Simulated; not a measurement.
# Pt(100) / 1 layer LiF / Pt(100) under bias

Aim: the current through Pt(100) / 1 layer LiF / Pt(100) against voltage, with the density solved under bias.

Program: an electronic-structure code. Level of theory: plane-wave DFT, PBE+D3(BJ), PAW files; relaxation of a short slab with its lowest layers held; PAW set soft_1, in the first sound run; inputs show where later runs differ. Results are calculated unless marked as measured.

## (1) Starting point

The cell holds 10 atoms: 8 Pt, 1 F and 1 Li. Cell: a = 2.773 Å, b = 2.773 Å, c = 32.565 Å, α = 90.0°, β = 90.0°, γ = 90.0°. It derives from LiF and Pt. Vacuum lies along c.

## (2) Relaxing the junction's middle

The distances at the junction aren't known in advance. A short slab of four layers a side finds them cheaply; its lowest layers are held. D3(BJ) dispersion is added in case the barrier binds weakly; it also acts between the metal's atoms, where it tends to overbind.

input.yaml reads:

```yaml
crystal:
  lattice:
    - [2.7731313745, 0.0, 0.0]
    - [0.0, 2.7731313745, 0.0]
    - [0.0, 0.0, 32.5654]
  atoms:
    - { symbol: Pt, position: [0.5, 0.5, 0.1842446277] }
    - { symbol: Pt, position: [0.0, 0.0, 0.2444588428] }
    - { symbol: Pt, position: [0.5, 0.5, 0.3046730579] }
    - { symbol: Pt, position: [0.0, 0.0, 0.364887273] }
    - { symbol: F, position: [0.0, 0.0, 0.4539388431] }
    - { symbol: Li, position: [0.5, 0.5, 0.4539388431] }
    - { symbol: Pt, position: [0.0, 0.0, 0.5429904131] }
    - { symbol: Pt, position: [0.5, 0.5, 0.6032046282] }
    - { symbol: Pt, position: [0.0, 0.0, 0.6634188433] }
    - { symbol: Pt, position: [0.5, 0.5, 0.7236330584] }
kpoints:
  mp_grid: { grid: [9, 9, 1] }
hamiltonian:
  xc: pbe
  dispersion: d3bj
  pseudopotentials: { kind: paw, paw: { folder: soft_1 } }
scf:
  occupations: { method: fermi_dirac, width: 0.1 }
relax:
  f_tol: 0.03
  max_steps: 80
  constraints: [{ sites: [0, 1] }]
output:
  write_potential: true
  write_density: true
  volumetric_format: npy
```

The run is started by

```sh
dft run input.yaml --threads 4 --pin off --max-ram 15360MiB --backend cpu --events-out ev --progress --plain --runs-dir out
```

Numbers of over 12 decimals in the logs are rounded to 6 here.

Output:

```text
Warning: crystal.symmetry: narrowed to the stabiliser of the relax constraints — unitary ops 16 → 8; lowered at sites 0, 1, 8, 9 (the operations that carried what is held of a site onto what its image site leaves free; the constrained walk keeps no symmetry that its constraints do not admit)
Engine: dft, aarch64-unknown-linux-gnu
Pseudopotentials: kind: paw
Pseudopotential: Pt, paw, valence charge 18, recommended cutoff 420 eV (normal), soft_1/Pt.paw
Pseudopotential: F, paw, valence charge 7, recommended cutoff 420 eV (normal), soft_1/F.paw
Pseudopotential: Li, paw, valence charge 3, recommended cutoff 420 eV (normal), soft_1/Li.paw
Functional definition: PBE
  parameter kappa = 0.804
  parameter beta = 0.066725
  exchange = pbe_x(kappa = kappa, mu = beta*pi^2/3)
  correlation = pbe_c(beta = beta)
Crystal: 10 atoms, lattice volume = 250.436 Å³
Basis set: ecut = 420 eV, 4985 PW (Γ), exchange–correlation on 40×40×450 points (8 copies of the dense FFT grid, shifted against one another)
Bands: 93, of which v1, the nominal top of the filled ones, is band 77 counted from 1 (76 counted from 0)
Symmetry: 8 space group operations
k-points: 15 of 81
Non-local potential: Pt, projectors of the file, l = 0: 3, l = 1: 2, l = 2: 2, l = 3: 1
Non-local potential: F, projectors of the file, l = 0: 2, l = 1: 2, l = 2: 1
Non-local potential: Li, projectors of the file, l = 0: 3, l = 1: 2, l = 2: 1
PAW form: soft (Blöchl's): semilocal exchange-correlation on the pseudo side does not see the compensation charge
PAW one-centre angular grid: Pt, 590 points (default); XC on 64 Gauss nodes
PAW one-centre angular grid: F, 110 points (default); XC on 64 Gauss nodes
PAW one-centre angular grid: Li, 110 points (default); XC on 96 Gauss nodes
Initial density: superposition of atomic densities (neutral atoms: chi_scale 0, normalization atom)
Initial wavefunctions: pseudopotential atomic-orbital guess
Functional: x = pbe(κ = 0.804, μ = 0.219515), c = pbe(β = 0.066725)
SCF iter   1: F=—  HF=-101220.890884 eV  |F-HF|=—  |Δ(HF+E_count)|=         —  Δρ=7.94e-2  dr2=3.86e1  ethr=3.10e-3  ⟨swp⟩=6.6  Hψ=5395  notcnv=0  defer=11
preconditioner: auto → LDOS  [metal: Δε(μ)=0.068 eV  Ē_g=7.704 eV  σ=0.100 eV  W_gap=0.17  n_scr=70 (ndim 8)  ℏωp=21.8 eV  f_vac=0.365  D(μ)=11.48/eV (n_scr^D=104)  β→1.0]
SCF iter   2: F=—  HF=-101219.850614 eV  |F-HF|=—  |Δ(HF+E_count)|=    1.04e0  Δρ=1.20e-1  dr2=7.09e1  ethr=3.10e-3  ⟨swp⟩=3.8  Hψ=3635  notcnv=0  defer=69
SCF iter   3: F=—  HF=-101215.899509 eV  |F-HF|=—  |Δ(HF+E_count)|=    3.95e0  Δρ=1.69e-2  dr2=3.44e0  ethr=3.10e-3  ⟨swp⟩=2.5  Hψ=2484  notcnv=0  defer=76
SCF iter   4: F=—  HF=-101215.811690 eV  |F-HF|=—  |Δ(HF+E_count)|=   8.78e-2  Δρ=1.50e-2  dr2=2.27e0  ethr=2.23e-3  ⟨swp⟩=2.1  Hψ=1830  notcnv=0  defer=71
SCF iter   5: F=—  HF=-101215.651787 eV  |F-HF|=—  |Δ(HF+E_count)|=   1.60e-1  Δρ=5.72e-3  dr2=5.57e-1  ethr=1.47e-3  ⟨swp⟩=2.0  Hψ=2018  notcnv=0  defer=71
SCF iter   6: F=—  HF=-101215.610207 eV  |F-HF|=—  |Δ(HF+E_count)|=   4.16e-2  Δρ=2.88e-3  dr2=6.10e-2  ethr=3.62e-4  ⟨swp⟩=1.7  Hψ=1681  notcnv=0  defer=73
SCF iter   7: F=—  HF=-101215.601372 eV  |F-HF|=—  |Δ(HF+E_count)|=   8.84e-3  Δρ=6.44e-4  dr2=5.13e-3  ethr=3.96e-5  ⟨swp⟩=2.3  Hψ=2106  notcnv=0  defer=73
SCF iter   8: F=—  HF=-101215.600859 eV  |F-HF|=—  |Δ(HF+E_count)|=   5.13e-4  Δρ=3.27e-4  dr2=8.90e-4  ethr=3.33e-6  ⟨swp⟩=2.3  Hψ=2090  notcnv=0  defer=72
SCF iter   9: F=—  HF=-101215.600808 eV  |F-HF|=—  |Δ(HF+E_count)|=   5.08e-5  Δρ=1.18e-4  dr2=1.55e-4  ethr=5.78e-7  ⟨swp⟩=2.1  Hψ=1866  notcnv=0  defer=72
SCF iter  10: F=—  HF=-101215.600821 eV  |F-HF|=—  |Δ(HF+E_count)|=   1.30e-5  Δρ=6.19e-5  dr2=2.75e-5  ethr=1.01e-7  ⟨swp⟩=1.9  Hψ=1797  notcnv=0  defer=72
SCF iter  11: F=-101215.600822 eV  HF=-101215.600824 eV  |F-HF|=2.21e-6  |Δ(HF+E_count)|=   3.16e-6  Δρ=2.41e-5  dr2=3.13e-6  ethr=1.46e-8  ⟨swp⟩=12.2  Hψ=12495  notcnv=0
SCF 1 converged in 11 iterations: F = -101215.600822 eV  dr2 = 3.13e-6
  Residual-converged pass: ⟨swp⟩=1.0  Hψ=1455  notcnv=0  max |occ|·‖R‖ = 7.0e-9 eV (tolerance 1.0e-8 eV)  dr2=3.13e-6  dr2_onsite=6.17e-8  max |Δocc| = 1.9e-11
  greatest PAW one-centre occupation: 1.000 electrons in one spin orbital (limit 2), on the Pt atom at site 7 (counted from 0), in its partial waves of l = 0
relax step   1: F+E_penalty+E_count = -101215.60082173 eV  Δ(F+E_penalty+E_count) = +0.000e0 eV  max|allowed force component| = 1.074e-1 eV/Å  Δτ_max = 0.0000 Å  (11 SCF iters, dr2 threshold 2.25e-5 eV, accepted)
Initial density: handed on by an earlier stage of this run
Initial wavefunctions: those handed on with the density
SCF iter   1: F=—  HF=-101215.731161 eV  |F-HF|=—  |Δ(HF+E_count)|=         —  Δρ=1.67e-2  dr2=5.71e0  ethr=3.10e-3  ⟨swp⟩=5.8  Hψ=3701  notcnv=0  defer=46
preconditioner: auto → LDOS  [metal: Δε(μ)=0.012 eV  Ē_g=8.199 eV  σ=0.100 eV  W_gap=0.03  n_scr=70 (ndim 8)  ℏωp=22.0 eV  f_vac=0.372  D(μ)=14.50/eV (n_scr^D=144)  β→1.0]
SCF iter   2: F=—  HF=-101215.678192 eV  |F-HF|=—  |Δ(HF+E_count)|=   5.30e-2  Δρ=6.35e-3  dr2=3.28e-1  ethr=3.10e-3  ⟨swp⟩=2.0  Hψ=1757  notcnv=0  defer=70
SCF iter   3: F=—  HF=-101215.645121 eV  |F-HF|=—  |Δ(HF+E_count)|=   3.31e-2  Δρ=4.37e-3  dr2=7.47e-2  ethr=2.13e-4  ⟨swp⟩=2.6  Hψ=2553  notcnv=0  defer=74
SCF iter   4: F=—  HF=-101215.628453 eV  |F-HF|=—  |Δ(HF+E_count)|=   1.67e-2  Δρ=6.36e-4  dr2=3.79e-3  ethr=4.85e-5  ⟨swp⟩=2.3  Hψ=2412  notcnv=0  defer=74
SCF iter   5: F=—  HF=-101215.628031 eV  |F-HF|=—  |Δ(HF+E_count)|=   4.22e-4  Δρ=3.14e-4  dr2=7.22e-4  ethr=2.46e-6  ⟨swp⟩=2.8  Hψ=2146  notcnv=0  defer=74
SCF iter   6: F=—  HF=-101215.628027 eV  |F-HF|=—  |Δ(HF+E_count)|=   4.01e-6  Δρ=1.73e-4  dr2=1.92e-4  ethr=4.69e-7  ⟨swp⟩=2.0  Hψ=1648  notcnv=0  defer=74
SCF iter   7: F=—  HF=-101215.627995 eV  |F-HF|=—  |Δ(HF+E_count)|=   3.19e-5  Δρ=8.70e-5  dr2=6.08e-5  ethr=1.24e-7  ⟨swp⟩=1.5  Hψ=1353  notcnv=0  defer=74
SCF iter   8: F=—  HF=-101215.627444 eV  |F-HF|=—  |Δ(HF+E_count)|=   5.51e-4  Δρ=2.86e-5  dr2=7.34e-6  ethr=3.95e-8  ⟨swp⟩=2.0  Hψ=1644  notcnv=0  defer=73
SCF iter   9: F=—  HF=-101215.627445 eV  |F-HF|=—  |Δ(HF+E_count)|=   4.18e-7  Δρ=8.92e-6  dr2=6.22e-7  ethr=4.76e-9  ⟨swp⟩=2.0  Hψ=1912  notcnv=0  defer=73
SCF iter  10: F=-101215.627445 eV  HF=-101215.627445 eV  |F-HF|=2.58e-8  |Δ(HF+E_count)|=   5.04e-8  Δρ=2.55e-6  dr2=6.35e-8  ethr=6.49e-11  ⟨swp⟩=11.1  Hψ=10651  notcnv=0
SCF 2 converged in 10 iterations: F = -101215.627445 eV  dr2 = 6.35e-8
  greatest PAW one-centre occupation: 1.000 electrons in one spin orbital (limit 2), on the Pt atom at site 8 (counted from 0), in its partial waves of l = 0
relax step   2: F+E_penalty+E_count = -101215.62744459 eV  Δ(F+E_penalty+E_count) = -2.662e-2 eV  max|allowed force component| = 1.805e-1 eV/Å  Δτ_max = 0.1942 Å  (10 SCF iters, accepted)
iter 1 solved again at ethr=2.26e-3 eV; its pass at ethr=3.10e-3 eV (dr2=3.48e0 eV) is discarded
SCF iter   1: F=—  HF=-101215.755507 eV  |F-HF|=—  |Δ(HF+E_count)|=         —  Δρ=1.60e-2  dr2=3.48e0  ethr=2.26e-3  ⟨swp⟩=1.0  Hψ=5204  notcnv=0  defer=43
preconditioner: auto → LDOS  [metal: Δε(μ)=0.019 eV  Ē_g=8.257 eV  σ=0.100 eV  W_gap=0.05  n_scr=70 (ndim 8)  ℏωp=22.0 eV  f_vac=0.375  D(μ)=14.58/eV (n_scr^D=152)  β→1.0]
SCF iter   2: F=—  HF=-101215.717782 eV  |F-HF|=—  |Δ(HF+E_count)|=   3.77e-2  Δρ=7.65e-3  dr2=4.12e-1  ethr=2.26e-3  ⟨swp⟩=2.0  Hψ=2025  notcnv=0  defer=43
SCF iter   3: F=—  HF=-101215.672465 eV  |F-HF|=—  |Δ(HF+E_count)|=   4.53e-2  Δρ=4.87e-3  dr2=1.17e-1  ethr=2.68e-4  ⟨swp⟩=2.5  Hψ=2494  notcnv=0  defer=57
SCF iter   4: F=—  HF=-101215.648772 eV  |F-HF|=—  |Δ(HF+E_count)|=   2.37e-2  Δρ=9.82e-4  dr2=3.55e-3  ethr=7.62e-5  ⟨swp⟩=2.0  Hψ=2220  notcnv=0  defer=69
SCF iter   5: F=—  HF=-101215.647857 eV  |F-HF|=—  |Δ(HF+E_count)|=   9.15e-4  Δρ=3.44e-4  dr2=1.17e-3  ethr=2.31e-6  ⟨swp⟩=2.2  Hψ=2483  notcnv=0  defer=71
SCF iter   6: F=—  HF=-101215.647240 eV  |F-HF|=—  |Δ(HF+E_count)|=   6.17e-4  Δρ=1.74e-4  dr2=1.99e-4  ethr=7.59e-7  ⟨swp⟩=2.0  Hψ=1862  notcnv=0  defer=73
SCF iter   7: F=—  HF=-101215.647231 eV  |F-HF|=—  |Δ(HF+E_count)|=   8.35e-6  Δρ=8.17e-5  dr2=6.21e-5  ethr=1.29e-7  ⟨swp⟩=2.0  Hψ=1703  notcnv=0  defer=73
SCF iter   8: F=—  HF=-101215.647229 eV  |F-HF|=—  |Δ(HF+E_count)|=   2.27e-6  Δρ=4.23e-5  dr2=1.49e-5  ethr=4.03e-8  ⟨swp⟩=1.6  Hψ=1493  notcnv=0  defer=73
SCF iter   9: F=-101215.647228 eV  HF=-101215.647229 eV  |F-HF|=8.35e-7  |Δ(HF+E_count)|=   2.36e-7  Δρ=1.05e-5  dr2=1.03e-6  ethr=1.32e-9  ⟨swp⟩=10.5  Hψ=11769  notcnv=0
SCF 3 converged in 9 iterations: F = -101215.647228 eV  dr2 = 1.03e-6
relax step   3: F+E_penalty+E_count = -101215.64722784 eV  Δ(F+E_penalty+E_count) = -1.978e-2 eV  max|allowed force component| = 6.970e-2 eV/Å  Δτ_max = 0.1911 Å  (9 SCF iters, dr2 threshold 2.04e-6 eV, accepted)
[...]
relax step   4: F+E_penalty+E_count = -101215.65057934 eV  Δ(F+E_penalty+E_count) = -3.351e-3 eV  max|allowed force component| = 4.415e-2 eV/Å  Δτ_max = 0.1893 Å  (11 SCF iters, accepted)
SCF iter   1: F=—  HF=-101215.658734 eV  |F-HF|=—  |Δ(HF+E_count)|=         —  Δρ=2.91e-3  dr2=9.35e-2  ethr=1.09e-3  ⟨swp⟩=3.3  Hψ=2529  notcnv=0  defer=79
preconditioner: auto → LDOS  [metal: Δε(μ)=0.009 eV  Ē_g=8.292 eV  σ=0.100 eV  W_gap=0.02  n_scr=70 (ndim 8)  ℏωp=22.0 eV  f_vac=0.380  D(μ)=14.80/eV (n_scr^D=160)  β→1.0]
SCF iter   2: F=—  HF=-101215.656188 eV  |F-HF|=—  |Δ(HF+E_count)|=   2.55e-3  Δρ=1.65e-3  dr2=1.30e-2  ethr=6.07e-5  ⟨swp⟩=2.0  Hψ=2163  notcnv=0  defer=79
SCF iter   3: F=—  HF=-101215.653678 eV  |F-HF|=—  |Δ(HF+E_count)|=   2.51e-3  Δρ=5.28e-4  dr2=2.22e-3  ethr=8.46e-6  ⟨swp⟩=2.8  Hψ=2233  notcnv=0  defer=79
SCF iter   4: F=—  HF=-101215.653315 eV  |F-HF|=—  |Δ(HF+E_count)|=   3.63e-4  Δρ=1.57e-4  dr2=2.41e-4  ethr=1.44e-6  ⟨swp⟩=2.9  Hψ=2416  notcnv=0  defer=79
SCF iter   5: F=—  HF=-101215.653318 eV  |F-HF|=—  |Δ(HF+E_count)|=   2.88e-6  Δρ=7.87e-5  dr2=7.39e-5  ethr=1.56e-7  ⟨swp⟩=2.0  Hψ=1944  notcnv=0  defer=79
SCF iter   6: F=—  HF=-101215.652777 eV  |F-HF|=—  |Δ(HF+E_count)|=   5.41e-4  Δρ=3.07e-5  dr2=1.35e-5  ethr=4.80e-8  ⟨swp⟩=1.9  Hψ=1644  notcnv=0  defer=79
SCF iter   7: F=—  HF=-101215.652777 eV  |F-HF|=—  |Δ(HF+E_count)|=   5.19e-7  Δρ=1.30e-5  dr2=1.63e-6  ethr=8.79e-9  ⟨swp⟩=1.6  Hψ=1514  notcnv=0  defer=79
SCF iter   8: F=—  HF=-101215.652777 eV  |F-HF|=—  |Δ(HF+E_count)|=   7.36e-8  Δρ=6.65e-6  dr2=4.34e-7  ethr=1.06e-9  ⟨swp⟩=1.9  Hψ=1751  notcnv=0  defer=79
SCF iter   9: F=-101215.652777 eV  HF=-101215.652777 eV  |F-HF|=8.82e-9  |Δ(HF+E_count)|=   5.50e-8  Δρ=2.24e-6  dr2=3.35e-8  ethr=6.49e-11  ⟨swp⟩=9.5  Hψ=10537  notcnv=0
SCF 5 converged in 9 iterations: F = -101215.652777 eV  dr2 = 3.35e-8
relax step   5: F+E_penalty+E_count = -101215.65277736 eV  Δ(F+E_penalty+E_count) = -2.198e-3 eV  max|allowed force component| = 1.093e-2 eV/Å  Δτ_max = 0.0492 Å  (9 SCF iters, accepted)
NSCF: frozen V_eff on 15 k-points
the band table was solved once a step of the walk had ended and its energy, with any forces and stress, was formed, with the checks that follow a solve (7482 applications of the Hamiltonian). They found nothing against the state; the energy, forces and stress were not computed again (output.eigenvalues in the input reference)
WARN: The output density's exchange-correlation potential varies sharply where the density is thin. Do not read a vacuum level from v_tot or v_xc, or from such a field of the output density. On a cell that repeats whose density bears no net charge and no dipole along the vacuum's axis use v_es (v_loc + v_h of the components); under efield.dipole_correction with no amplitude use v_es + v_field, which holds any externa [...]
SCF converged after 9 iterations
Free energy (F): -101215.652777 eV
Harris-Foulkes:  -101215.652777 eV  (|F-HF|=8.82e-9)
Internal energy: -101215.190857 eV  (E = F + TS)
E sigma→0 (E₀):  -101215.421817 eV
Entropy (-TS):   -0.461920 eV (-46.192 meV/atom)
Fermi energy:    8.997009 eV
--- Per-component energies (eV) ---
  E_band       = -3125.353775
  E_kinetic    = 4986.623793
  E_local      = -241395.542150  (includes V_loc(G=0)·N_el)
  E_nonlocal   = 1699.354316
  E_hartree    = 118245.632312
  E_xc         = -1940.705597
  E_vxc        = -2275.792947  (∫ρ·V_xc dr)
  E_paw        = -76100.184710  (= ΣΔE_a)
  E_vpaw       = -2631.262642  (= ΣTr[D̂ρ^β])
  E_aug_tail   = 0.010059  (compensation charges beyond the density's cutoff)
  E_ewald      = 93294.852469
  E_disp       = -5.231349  (pairwise vdW)
  E_smearing   = -0.461920  (= −TS)
  E_closure    = -0.000000  (closes the sum)
  Σ components = -101215.652777   (vs F -101215.652777, Δ=0.00e0)
--- Forces (eV/Å), atoms counted from 1 ---
  atom   1  Pt     0.00000000     0.00000000     0.10974712
  atom   2  Pt    -0.00000000     0.00000000    -0.14223598
  atom   3  Pt    -0.00000000     0.00000000     0.01092551
  atom   4  Pt     0.00000000     0.00000000     0.01047890
  atom   5  F      0.00000000     0.00000000     0.00383788
  atom   6  Li    -0.00000000     0.00000000     0.00471052
  atom   7  Pt    -0.00000000     0.00000000    -0.00951498
  atom   8  Pt     0.00000000     0.00000000     0.00991462
  atom   9  Pt    -0.00000000     0.00000000     0.00060366
  atom  10  Pt    -0.00000000     0.00000000     0.00143473
  max |Σ_I F_I| component: 9.80e-5 eV/Å
--- Band table (eV; the first three rows and the last of 15) ---
  k-point 0: bands = [... 73 lower, 8.2710, 8.2710, 8.9195, 8.9234, 9.1152, 9.1187, 9.1422, 9.2269, ... 12 higher]
  k-point 1: bands = [... 73 lower, 8.4955, 8.5909, 8.5979, 8.6369, 8.6431, 8.8137, 8.9470, 8.9502, ... 12 higher]
  k-point 2: bands = [... 73 lower, 8.2492, 8.2531, 8.4041, 8.4135, 8.8332, 9.0051, 9.0130, 9.2203, ... 12 higher]
  k-point 14: bands = [... 73 lower, 9.6651, 9.6700, 9.8024, 9.8131, 11.3314, 11.3704, 12.9391, 12.9817, ... 12 higher]
--- Relaxed structure (5 steps of the walk, 5 accepted, 0 SCFs on fresh bases) ---
  F+E_penalty+E_count = -101215.65277736 eV   max|allowed force component| = 1.093e-2 eV/Å
  atoms:
    - { symbol: Pt, position: [0.5, 0.5, 0.184245] }
    - { symbol: Pt, position: [0.0, 0.0, 0.244459] }
    - { symbol: Pt, position: [0.5, 0.5, 0.304498] }
    - { symbol: Pt, position: [0, 0.0, 0.364641] }
    - { symbol: F, position: [0, 0.0, 0.445637] }
    - { symbol: Li, position: [0.5, 0.5, 0.445614] }
    - { symbol: Pt, position: [0, 0.0, 0.526909] }
    - { symbol: Pt, position: [0.5, 0.5, 0.587075] }
    - { symbol: Pt, position: [0, 0.0, 0.647256] }
    - { symbol: Pt, position: [0.5, 0.5, 0.706996] }
```

Wall time 46 s (4 threads of Arm Neoverse V2, shared host); peak memory 0.89 GiB; 3 min of CPU time.

The steps of the relaxation:

| step | energy less that of the first step (eV) | largest force component (eV/Å) |
| --- | --- | --- |
| 1 | 0.0000 | 0.1074 |
| 2 | -0.0266 | 0.1805 |
| 3 | -0.0464 | 0.0697 |
| 4 | -0.0498 | 0.0442 |
| 5 | -0.0520 | 0.0109 |

The atoms that moved most (Å):

| atom | dx | dy | dz | length |
| --- | --- | --- | --- | --- |
| Pt10 | 0.000 | 0.000 | -0.542 | 0.542 |
| Pt9 | 0.000 | 0.000 | -0.526 | 0.526 |
| Pt8 | 0.000 | 0.000 | -0.525 | 0.525 |
| Pt7 | 0.000 | 0.000 | -0.524 | 0.524 |
| Li6 | 0.000 | 0.000 | -0.271 | 0.271 |
| F5 | 0.000 | 0.000 | -0.270 | 0.270 |
| Pt4 | 0.000 | 0.000 | -0.008 | 0.008 |
| Pt3 | 0.000 | 0.000 | -0.006 | 0.006 |

Numbers from this step:

| Item | Value |
| --- | --- |
| free energy | -101215.6528 eV |
| energy at zero smearing | -101215.4218 eV |
| Fermi energy | 8.997 eV |

The largest force component on a free atom ends at 0.011 eV/Å, under the tolerance of 0.03, after 5 steps.

(Part 1 of 2 ends here.)

[Logs are printed without paths, hosts, clocks, repeated set-up lines and the standing remarks that a program may print on its own settings, such as how far it seeks lower states.]

[Hosts, paths, dates, database ids (printed as entryN), source tags and the programs' standing remarks are cut or masked in the printed files.]
